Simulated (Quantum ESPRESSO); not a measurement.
# 2H-VSe2, 1 layer: cutoff convergence, part 3 of 4

Aim: how far one choice must go before the vacuum level and the energy of 2H-VSe2, 1 layer stand still, and what it costs.

Quantum ESPRESSO 7.5; plane-wave DFT, PBE, GBRV ultrasoft pseudopotentials.

So far. Step 4 (Self-consistent run: ecutwfc 40 Ry, ecutrho 200 Ry): Counted from each run's own zero (the Fermi level), the vacuum level differs from the first run's by -3 meV. Step 5 (SCF with pw.x: ecutwfc 34 Ry, ecutrho 170 Ry): Counted from each run's own zero (the Fermi level), the vacuum level differs from the first run's by -2 meV.

## 6. SCF with pw.x: ecutwfc 28 Ry, ecutrho 140 Ry

Input file c4.in:

```
&control
  prefix = 'c4'
  outdir = './out'
  pseudo_dir = './pseudo'
  calculation = 'scf'
  tprnfor = .true.
/
&system
  ibrav = 0
  nat = 3
  ntyp = 2
  ecutwfc = 28
  ecutrho = 140
  occupations = 'smearing'
  smearing = 'fd'
  degauss = 0.004
  assume_isolated = 'esm'
  esm_bc = 'bc1'
  nspin = 2
  starting_magnetization(2) = 0.17
/
&electrons
  conv_thr = 1e-07
  mixing_beta = 0.4
  electron_maxstep = 120
  mixing_mode = 'local-TF'
/
ATOMIC_SPECIES
  Se  78.9710  se_pbe_v1.uspp.F.UPF
  V   50.9415  v_pbe_v1.4.uspp.F.UPF
CELL_PARAMETERS angstrom
  3.33000000000000 0.00000000000000 0.00000000000000
  -1.66500000000000 2.88386459460218 0.00000000000000
  0.00000000000000 0.00000000000000 20.49176688798093
ATOMIC_POSITIONS crystal
  Se  0.333333333333 0.666666666667 -0.085199263369
  V   0.000000000000 0.000000000000 0.000000000000
  Se  0.333333333333 0.666666666667 0.085199263369
K_POINTS automatic
  12 12 1 0 0 0
```

Command:

```sh
$ OMP_NUM_THREADS=1 mpirun -n 4 pw.x -nk 4 -in c4.in > c4.out
```

The log of the run:

```text
[banner, memory and clock lines left out]
Program PWSCF v.7.5 starts
[...]
Message from routine setup:
[...]
number of electrons       =        25.00
     number of Kohn-Sham states=           17
     kinetic-energy cutoff     =      28.0000  Ry
     charge density cutoff     =     140.0000  Ry
[...]
number of k points=    19  Fermi-Dirac smearing, width (Ry)=  0.0040
[...]
Dense  grid:    37135 G-vectors     FFT dimensions: (  24,  24, 150)
[...]
negative rho (up, down):  2.544E-03 1.790E-03
     Starting wfcs are   18 randomized atomic wfcs
[...]
negative rho (up, down):  1.721E-03 2.170E-03
[...]
estimated scf accuracy    <       0.11707290 Ry
     total magnetization       =     1.00 Bohr mag/cell
     absolute magnetization    =     1.82 Bohr mag/cell
[...]
negative rho (up, down):  6.839E-04 4.144E-03
[...]
estimated scf accuracy    <       0.07860675 Ry
     total magnetization       =     1.00 Bohr mag/cell
     absolute magnetization    =     1.76 Bohr mag/cell
[...]
negative rho (up, down):  1.053E-03 3.230E-03
[...]
estimated scf accuracy    <       0.01269033 Ry
     total magnetization       =     0.98 Bohr mag/cell
     absolute magnetization    =     1.56 Bohr mag/cell
[...]
negative rho (up, down):  1.167E-03 2.983E-03
[...]
estimated scf accuracy    <       0.00396785 Ry
     total magnetization       =     0.99 Bohr mag/cell
     absolute magnetization    =     1.56 Bohr mag/cell
[...]
negative rho (up, down):  1.155E-03 2.976E-03
[...]
estimated scf accuracy    <       0.00249724 Ry
     total magnetization       =     0.99 Bohr mag/cell
     absolute magnetization    =     1.57 Bohr mag/cell
[...]
negative rho (up, down):  1.213E-03 2.942E-03
[...]
estimated scf accuracy    <       0.00229615 Ry
     total magnetization       =     0.99 Bohr mag/cell
     absolute magnetization    =     1.51 Bohr mag/cell
[...]
negative rho (up, down):  1.247E-03 2.914E-03
[...]
estimated scf accuracy    <       0.00175520 Ry
     total magnetization       =     0.99 Bohr mag/cell
     absolute magnetization    =     1.49 Bohr mag/cell
[...]
negative rho (up, down):  1.937E-03 3.798E-03
[...]
estimated scf accuracy    <       0.00125231 Ry
     total magnetization       =     0.99 Bohr mag/cell
     absolute magnetization    =     1.48 Bohr mag/cell
[...]
negative rho (up, down):  2.287E-03 4.191E-03
[...]
estimated scf accuracy    <       0.00802445 Ry
     total magnetization       =     0.99 Bohr mag/cell
     absolute magnetization    =     1.48 Bohr mag/cell
[...]
negative rho (up, down):  2.691E-03 4.667E-03
[...]
estimated scf accuracy    <       0.00429314 Ry
     total magnetization       =     0.99 Bohr mag/cell
     absolute magnetization    =     1.48 Bohr mag/cell
[...]
negative rho (up, down):  2.184E-03 4.218E-03
[...]
estimated scf accuracy    <       0.01147945 Ry
     total magnetization       =     0.99 Bohr mag/cell
     absolute magnetization    =     1.47 Bohr mag/cell
[...]
negative rho (up, down):  2.446E-03 4.424E-03
[...]
estimated scf accuracy    <       0.00285110 Ry
     total magnetization       =     0.99 Bohr mag/cell
     absolute magnetization    =     1.48 Bohr mag/cell
[...]
negative rho (up, down):  2.381E-03 4.363E-03
[...]
estimated scf accuracy    <       0.00010181 Ry
     total magnetization       =     0.99 Bohr mag/cell
     absolute magnetization    =     1.49 Bohr mag/cell
[...]
negative rho (up, down):  1.807E-03 3.920E-03
[...]
estimated scf accuracy    <       0.00355397 Ry
     total magnetization       =     0.99 Bohr mag/cell
     absolute magnetization    =     1.48 Bohr mag/cell
[...]
negative rho (up, down):  1.708E-03 3.849E-03
[...]
estimated scf accuracy    <       0.00022094 Ry
     total magnetization       =     0.99 Bohr mag/cell
     absolute magnetization    =     1.49 Bohr mag/cell
[...]
negative rho (up, down):  1.647E-03 3.802E-03
[...]
estimated scf accuracy    <       0.00000288 Ry
     total magnetization       =     0.99 Bohr mag/cell
     absolute magnetization    =     1.49 Bohr mag/cell
[...]
negative rho (up, down):  1.635E-03 3.789E-03
[...]
estimated scf accuracy    <       0.00002800 Ry
     total magnetization       =     0.99 Bohr mag/cell
     absolute magnetization    =     1.49 Bohr mag/cell
[...]
negative rho (up, down):  1.625E-03 3.782E-03
[...]
estimated scf accuracy    <       0.00000023 Ry
     total magnetization       =     0.99 Bohr mag/cell
     absolute magnetization    =     1.49 Bohr mag/cell
[...]
negative rho (up, down):  1.624E-03 3.780E-03
[...]
estimated scf accuracy    <       0.00000054 Ry
     total magnetization       =     0.99 Bohr mag/cell
     absolute magnetization    =     1.49 Bohr mag/cell
[...]
negative rho (up, down):  1.623E-03 3.778E-03
[...]
estimated scf accuracy    <       0.00000022 Ry
     total magnetization       =     0.99 Bohr mag/cell
     absolute magnetization    =     1.49 Bohr mag/cell
[...]
negative rho (up, down):  1.623E-03 3.778E-03
[...]
the Fermi energy is    -5.2944 ev
!    total energy              =    -232.39653172 Ry
     estimated scf accuracy    <          1.0E-08 Ry
     smearing contrib. (-TS)   =      -0.00021026 Ry
     internal energy E=F+TS    =    -232.39632146 Ry
[...]
one-electron contribution =     579.89671584 Ry
     hartree contribution      =    -293.30123395 Ry
     xc contribution           =     -78.90231156 Ry
     ewald contribution        =    -440.08949179 Ry
     total magnetization       =     0.99 Bohr mag/cell
     absolute magnetization    =     1.49 Bohr mag/cell
     convergence has been achieved in  21 iterations
     negative rho (up, down):  1.623E-03 3.778E-03
[...]
Total force =     0.090584     Total SCF correction =     0.000285
[...]
```

Wall time 34 s (4 MPI ranks of Arm Neoverse V2, shared host); peak memory 0.42 GiB; 2.3 min of CPU time.

Numbers from this step:

| Property | Result |
| --- | --- |
| free energy | -3161.9159 eV |
| energy at zero smearing | -3161.9145 eV |
| Fermi energy | -5.294 eV |
| site moments | -0.0911, 1.022, -0.0911 μB |
| vacuum line at the lower end of the cell, over the Fermi level | 5.294 eV |
| vacuum line at the upper end of the cell, over the Fermi level | 5.294 eV |

The program's own clock; routines nest. Time by routine:

```csv
routine,wall time (s),calls
PWSCF,33.33,1
electrons,32.35,1
c_bands,22.52,22
cegterg,20.43,220
h_psi,15.85,1327
fftw,13.78,31432
vloc_psi,13.63,1327
sum_band,4.03,22
mix_rho,3.74,22
ffts,2.35,2530
calbec,1.38,1587
v_of_rho,1.24,22
add_vuspsi,1.09,1327
s_psi,1.07,1327
```

Counted from each run's own zero (the Fermi level), the vacuum level differs from the first run's by +3 meV.

## 7. Self-consistent run: ecutwfc 22 Ry, ecutrho 110 Ry

c5.in, as its differences from the input of step 6:

```diff
@@ -1,3 +1,3 @@
 &control
-  prefix = 'c4'
+  prefix = 'c5'
   outdir = './out'
@@ -11,4 +11,4 @@
   ntyp = 2
-  ecutwfc = 28
-  ecutrho = 140
+  ecutwfc = 22
+  ecutrho = 110
   occupations = 'smearing'
```

Command:

```sh
$ OMP_NUM_THREADS=1 mpirun -n 4 pw.x -nk 4 -in c5.in > c5.out
```

The log of the run:

```text
[banner, memory and clock lines left out]
Program PWSCF v.7.5 starts
[...]
Message from routine setup:
[...]
number of electrons       =        25.00
     number of Kohn-Sham states=           17
     kinetic-energy cutoff     =      22.0000  Ry
     charge density cutoff     =     110.0000  Ry
[...]
number of k points=    19  Fermi-Dirac smearing, width (Ry)=  0.0040
[...]
Dense  grid:    25989 G-vectors     FFT dimensions: (  24,  24, 135)
[...]
negative rho (up, down):  1.233E-02 8.560E-03
     Starting wfcs are   18 randomized atomic wfcs
[...]
negative rho (up, down):  1.084E-02 8.696E-03
[...]
estimated scf accuracy    <       0.15782456 Ry
     total magnetization       =     1.00 Bohr mag/cell
     absolute magnetization    =     1.70 Bohr mag/cell
[...]
negative rho (up, down):  9.751E-03 8.664E-03
[...]
estimated scf accuracy    <       0.09400824 Ry
     total magnetization       =     1.00 Bohr mag/cell
     absolute magnetization    =     1.72 Bohr mag/cell
[...]
negative rho (up, down):  6.956E-03 8.822E-03
[...]
estimated scf accuracy    <       0.06328228 Ry
     total magnetization       =     1.00 Bohr mag/cell
     absolute magnetization    =     1.68 Bohr mag/cell
[...]
negative rho (up, down):  6.407E-03 6.941E-03
[...]
estimated scf accuracy    <       0.00768575 Ry
     total magnetization       =     0.98 Bohr mag/cell
     absolute magnetization    =     1.54 Bohr mag/cell
[...]
negative rho (up, down):  6.402E-03 7.033E-03
[...]
estimated scf accuracy    <       0.00703240 Ry
     total magnetization       =     0.99 Bohr mag/cell
     absolute magnetization    =     1.54 Bohr mag/cell
[...]
negative rho (up, down):  7.232E-03 8.090E-03
[...]
estimated scf accuracy    <       0.00257573 Ry
     total magnetization       =     0.99 Bohr mag/cell
     absolute magnetization    =     1.53 Bohr mag/cell
[...]
negative rho (up, down):  7.281E-03 8.175E-03
[...]
estimated scf accuracy    <       0.00460879 Ry
     total magnetization       =     0.99 Bohr mag/cell
     absolute magnetization    =     1.50 Bohr mag/cell
[...]
negative rho (up, down):  7.310E-03 8.342E-03
[...]
estimated scf accuracy    <       0.00235036 Ry
     total magnetization       =     0.98 Bohr mag/cell
     absolute magnetization    =     1.47 Bohr mag/cell
[...]
negative rho (up, down):  9.252E-03 1.016E-02
[...]
estimated scf accuracy    <       0.00412635 Ry
     total magnetization       =     0.98 Bohr mag/cell
     absolute magnetization    =     1.48 Bohr mag/cell
[...]
negative rho (up, down):  1.134E-02 1.235E-02
[...]
estimated scf accuracy    <       0.00096473 Ry
     total magnetization       =     0.98 Bohr mag/cell
     absolute magnetization    =     1.46 Bohr mag/cell
[...]
negative rho (up, down):  1.153E-02 1.238E-02
[...]
estimated scf accuracy    <       0.00232635 Ry
     total magnetization       =     0.98 Bohr mag/cell
     absolute magnetization    =     1.47 Bohr mag/cell
[...]
negative rho (up, down):  1.194E-02 1.267E-02
[...]
estimated scf accuracy    <       0.00097490 Ry
     total magnetization       =     0.99 Bohr mag/cell
     absolute magnetization    =     1.48 Bohr mag/cell
[...]
negative rho (up, down):  1.219E-02 1.296E-02
[...]
estimated scf accuracy    <       0.00056781 Ry
     total magnetization       =     0.99 Bohr mag/cell
     absolute magnetization    =     1.47 Bohr mag/cell
[...]
negative rho (up, down):  1.220E-02 1.296E-02
[...]
estimated scf accuracy    <       0.00008405 Ry
     total magnetization       =     0.99 Bohr mag/cell
     absolute magnetization    =     1.47 Bohr mag/cell
[...]
negative rho (up, down):  1.167E-02 1.240E-02
[...]
estimated scf accuracy    <       0.00008280 Ry
     total magnetization       =     0.99 Bohr mag/cell
     absolute magnetization    =     1.46 Bohr mag/cell
[...]
negative rho (up, down):  1.172E-02 1.248E-02
[...]
estimated scf accuracy    <       0.00005158 Ry
     total magnetization       =     0.99 Bohr mag/cell
     absolute magnetization    =     1.46 Bohr mag/cell
[...]
negative rho (up, down):  1.169E-02 1.244E-02
[...]
estimated scf accuracy    <       0.00003385 Ry
     total magnetization       =     0.99 Bohr mag/cell
     absolute magnetization    =     1.46 Bohr mag/cell
[...]
negative rho (up, down):  1.166E-02 1.242E-02
[...]
estimated scf accuracy    <       0.00001475 Ry
     total magnetization       =     0.99 Bohr mag/cell
     absolute magnetization    =     1.46 Bohr mag/cell
[...]
negative rho (up, down):  1.165E-02 1.241E-02
[...]
estimated scf accuracy    <       0.00000208 Ry
     total magnetization       =     0.99 Bohr mag/cell
     absolute magnetization    =     1.46 Bohr mag/cell
[...]
negative rho (up, down):  1.164E-02 1.241E-02
[...]
estimated scf accuracy    <       0.00000017 Ry
     total magnetization       =     0.99 Bohr mag/cell
     absolute magnetization    =     1.46 Bohr mag/cell
[...]
negative rho (up, down):  1.164E-02 1.240E-02
[...]
estimated scf accuracy    <       0.00000094 Ry
     total magnetization       =     0.99 Bohr mag/cell
     absolute magnetization    =     1.46 Bohr mag/cell
[...]
negative rho (up, down):  1.165E-02 1.241E-02
[...]
estimated scf accuracy    <       0.00000071 Ry
     total magnetization       =     0.99 Bohr mag/cell
     absolute magnetization    =     1.46 Bohr mag/cell
[...]
negative rho (up, down):  1.164E-02 1.240E-02
[...]
the Fermi energy is    -5.3160 ev
!    total energy              =    -232.19492825 Ry
     estimated scf accuracy    <       0.00000008 Ry
     smearing contrib. (-TS)   =      -0.00026865 Ry
     internal energy E=F+TS    =    -232.19465959 Ry
[...]
one-electron contribution =     580.51718394 Ry
     hartree contribution      =    -293.80032107 Ry
     xc contribution           =     -78.82203067 Ry
     ewald contribution        =    -440.08949179 Ry
     total magnetization       =     0.99 Bohr mag/cell
     absolute magnetization    =     1.46 Bohr mag/cell
     convergence has been achieved in  23 iterations
     negative rho (up, down):  1.164E-02 1.240E-02
[...]
Total force =     0.088499     Total SCF correction =     0.000834
[...]
```

Wall time 16 s (4 MPI ranks); peak memory 0.36 GiB; 65 s of CPU time.

This step gave:

- free energy: -3159.1729 eV
- energy at zero smearing: -3159.1711 eV
- Fermi energy: -5.316 eV
- absolute magnetization: 1.46 μB
- site moments: -0.0844, 0.9986, -0.0844 μB
- vacuum line at the lower end of the cell, over the Fermi level: 5.316 eV
- vacuum line at the upper end of the cell, over the Fermi level: 5.316 eV

The program's own clock; routines nest. Time by routine:

```csv
routine,wall time (s),calls
PWSCF,15.76,1
electrons,15.02,1
c_bands,9.24,24
cegterg,8.29,240
h_psi,5.67,1094
vloc_psi,4.34,1094
fftw,4.23,28054
sum_band,2.43,24
mix_rho,1.54,24
v_of_rho,1.18,24
calbec,0.87,1374
ffts,0.7,2148
add_vuspsi,0.65,1094
s_psi,0.64,1094
```

Counted from each run's own zero (the Fermi level), the vacuum level differs from the first run's by +24 meV.

## 8. Self-consistent run: ecutwfc 18 Ry, ecutrho 90 Ry

c6.in, as its differences from the input of step 7:

```diff
@@ -1,3 +1,3 @@
 &control
-  prefix = 'c5'
+  prefix = 'c6'
   outdir = './out'
@@ -11,4 +11,4 @@
   ntyp = 2
-  ecutwfc = 22
-  ecutrho = 110
+  ecutwfc = 18
+  ecutrho = 90
   occupations = 'smearing'
```

Command:

```sh
$ OMP_NUM_THREADS=1 mpirun -n 4 pw.x -nk 4 -in c6.in > c6.out
```

The log of the run:

```text
[banner, memory and clock lines left out]
Program PWSCF v.7.5 starts
[...]
Message from routine setup:
[...]
number of electrons       =        25.00
     number of Kohn-Sham states=           17
     kinetic-energy cutoff     =      18.0000  Ry
     charge density cutoff     =      90.0000  Ry
[...]
number of k points=    19  Fermi-Dirac smearing, width (Ry)=  0.0040
[...]
Dense  grid:    19305 G-vectors     FFT dimensions: (  20,  20, 120)
[...]
negative rho (up, down):  4.377E-02 3.009E-02
     Starting wfcs are   18 randomized atomic wfcs
[...]
negative rho (up, down):  4.082E-02 3.168E-02
[...]
estimated scf accuracy    <       0.77080657 Ry
     total magnetization       =     0.92 Bohr mag/cell
     absolute magnetization    =     1.44 Bohr mag/cell
[...]
negative rho (up, down):  3.853E-02 3.254E-02
[...]
estimated scf accuracy    <       0.08756437 Ry
     total magnetization       =     1.00 Bohr mag/cell
     absolute magnetization    =     1.59 Bohr mag/cell
[...]
negative rho (up, down):  3.778E-02 3.335E-02
[...]
estimated scf accuracy    <       0.11232433 Ry
     total magnetization       =     1.00 Bohr mag/cell
     absolute magnetization    =     1.60 Bohr mag/cell
[...]
negative rho (up, down):  3.264E-02 3.102E-02
[...]
estimated scf accuracy    <       0.10922406 Ry
     total magnetization       =     1.00 Bohr mag/cell
     absolute magnetization    =     1.59 Bohr mag/cell
[...]
negative rho (up, down):  3.061E-02 2.992E-02
[...]
estimated scf accuracy    <       0.05929181 Ry
     total magnetization       =     1.00 Bohr mag/cell
     absolute magnetization    =     1.51 Bohr mag/cell
[...]
negative rho (up, down):  3.198E-02 3.051E-02
[...]
estimated scf accuracy    <       0.00502162 Ry
     total magnetization       =     0.99 Bohr mag/cell
     absolute magnetization    =     1.47 Bohr mag/cell
[...]
negative rho (up, down):  3.257E-02 3.140E-02
[...]
estimated scf accuracy    <       0.08071120 Ry
     total magnetization       =     1.00 Bohr mag/cell
     absolute magnetization    =     1.57 Bohr mag/cell
[...]
negative rho (up, down):  3.287E-02 3.199E-02
[...]
estimated scf accuracy    <       0.00437093 Ry
     total magnetization       =     0.99 Bohr mag/cell
     absolute magnetization    =     1.56 Bohr mag/cell
[...]
negative rho (up, down):  3.469E-02 3.431E-02
[...]
estimated scf accuracy    <       0.00101043 Ry
     total magnetization       =     0.99 Bohr mag/cell
     absolute magnetization    =     1.54 Bohr mag/cell
[...]
negative rho (up, down):  3.583E-02 3.553E-02
[...]
estimated scf accuracy    <       0.00108403 Ry
     total magnetization       =     0.99 Bohr mag/cell
     absolute magnetization    =     1.52 Bohr mag/cell
[...]
negative rho (up, down):  3.765E-02 3.715E-02
[...]
estimated scf accuracy    <       0.00055039 Ry
     total magnetization       =     0.99 Bohr mag/cell
     absolute magnetization    =     1.49 Bohr mag/cell
[...]
negative rho (up, down):  3.735E-02 3.713E-02
[...]
estimated scf accuracy    <       0.00069456 Ry
     total magnetization       =     0.99 Bohr mag/cell
     absolute magnetization    =     1.47 Bohr mag/cell
[...]
negative rho (up, down):  3.808E-02 3.794E-02
[...]
estimated scf accuracy    <       0.00026889 Ry
     total magnetization       =     0.99 Bohr mag/cell
     absolute magnetization    =     1.48 Bohr mag/cell
[...]
negative rho (up, down):  3.811E-02 3.782E-02
[...]
estimated scf accuracy    <       0.00013557 Ry
     total magnetization       =     0.99 Bohr mag/cell
     absolute magnetization    =     1.48 Bohr mag/cell
[...]
negative rho (up, down):  3.792E-02 3.759E-02
[...]
estimated scf accuracy    <       0.00033520 Ry
     total magnetization       =     0.99 Bohr mag/cell
     absolute magnetization    =     1.48 Bohr mag/cell
[...]
negative rho (up, down):  3.786E-02 3.758E-02
[...]
estimated scf accuracy    <       0.00001855 Ry
     total magnetization       =     0.99 Bohr mag/cell
     absolute magnetization    =     1.49 Bohr mag/cell
[...]
negative rho (up, down):  3.783E-02 3.755E-02
[...]
estimated scf accuracy    <       0.00000179 Ry
     total magnetization       =     0.99 Bohr mag/cell
     absolute magnetization    =     1.49 Bohr mag/cell
[...]
negative rho (up, down):  3.781E-02 3.753E-02
[...]
estimated scf accuracy    <       0.00000131 Ry
     total magnetization       =     0.99 Bohr mag/cell
     absolute magnetization    =     1.49 Bohr mag/cell
[...]
negative rho (up, down):  3.777E-02 3.750E-02
[...]
estimated scf accuracy    <       0.00000062 Ry
     total magnetization       =     0.99 Bohr mag/cell
     absolute magnetization    =     1.49 Bohr mag/cell
[...]
negative rho (up, down):  3.777E-02 3.750E-02
[...]
estimated scf accuracy    <       0.00000379 Ry
     total magnetization       =     0.99 Bohr mag/cell
     absolute magnetization    =     1.49 Bohr mag/cell
[...]
negative rho (up, down):  3.778E-02 3.751E-02
[...]
estimated scf accuracy    <       0.00000021 Ry
     total magnetization       =     0.99 Bohr mag/cell
     absolute magnetization    =     1.49 Bohr mag/cell
[...]
negative rho (up, down):  3.778E-02 3.752E-02
[...]
the Fermi energy is    -5.4166 ev
!    total energy              =    -231.49403818 Ry
     estimated scf accuracy    <          9.7E-09 Ry
     smearing contrib. (-TS)   =      -0.00019548 Ry
     internal energy E=F+TS    =    -231.49384270 Ry
[...]
one-electron contribution =     582.58271385 Ry
     hartree contribution      =    -295.41227410 Ry
     xc contribution           =     -78.57479066 Ry
     ewald contribution        =    -440.08949179 Ry
     total magnetization       =     0.99 Bohr mag/cell
     absolute magnetization    =     1.49 Bohr mag/cell
     convergence has been achieved in  22 iterations
     negative rho (up, down):  3.778E-02 3.752E-02
[...]
Total force =     0.088751     Total SCF correction =     0.000189
[...]
```

The job ended after 14 s (4 MPI ranks; peak memory 0.31 GiB).

Numbers from this step:

| Property | Result |
| --- | --- |
| free energy | -3149.6368 eV |
| energy at zero smearing | -3149.6355 eV |
| Fermi energy | -5.417 eV |
| absolute magnetization | 1.49 μB |
| site moments | -0.0856, 1.012, -0.0856 μB |
| vacuum line at the lower end of the cell, over the Fermi level | 5.416 eV |
| vacuum line at the upper end of the cell, over the Fermi level | 5.416 eV |

The program's own clock; routines nest. Time by routine:

```csv
routine,wall time (s),calls
PWSCF,13.38,1
electrons,12.75,1
c_bands,8.48,22
cegterg,7.64,220
h_psi,5.96,996
fftw,5.41,24548
vloc_psi,5.1,996
sum_band,2,22
mix_rho,1.23,22
ffts,0.76,1811
v_of_rho,0.59,23
calbec,0.57,1256
newd,0.42,23
add_vuspsi,0.42,996
```

Counted from each run's own zero (the Fermi level), the vacuum level differs from the first run's by +125 meV.

(Part 3 of 4 ends here.)

[Logs are printed without paths, hosts, clocks, repeated set-up lines and the standing remarks that a program may print on its own settings, such as how far it seeks lower states.]

[Hosts, paths, dates, database ids (printed as entryN), source tags and the programs' standing remarks are cut or masked in the printed files.]

[Maps of the electrostatic potential energy from the unnamed code leave out the sawtooth potential of an applied field or a dipole correction, so their vacuum need not be flat; planar profiles and work functions include it.]
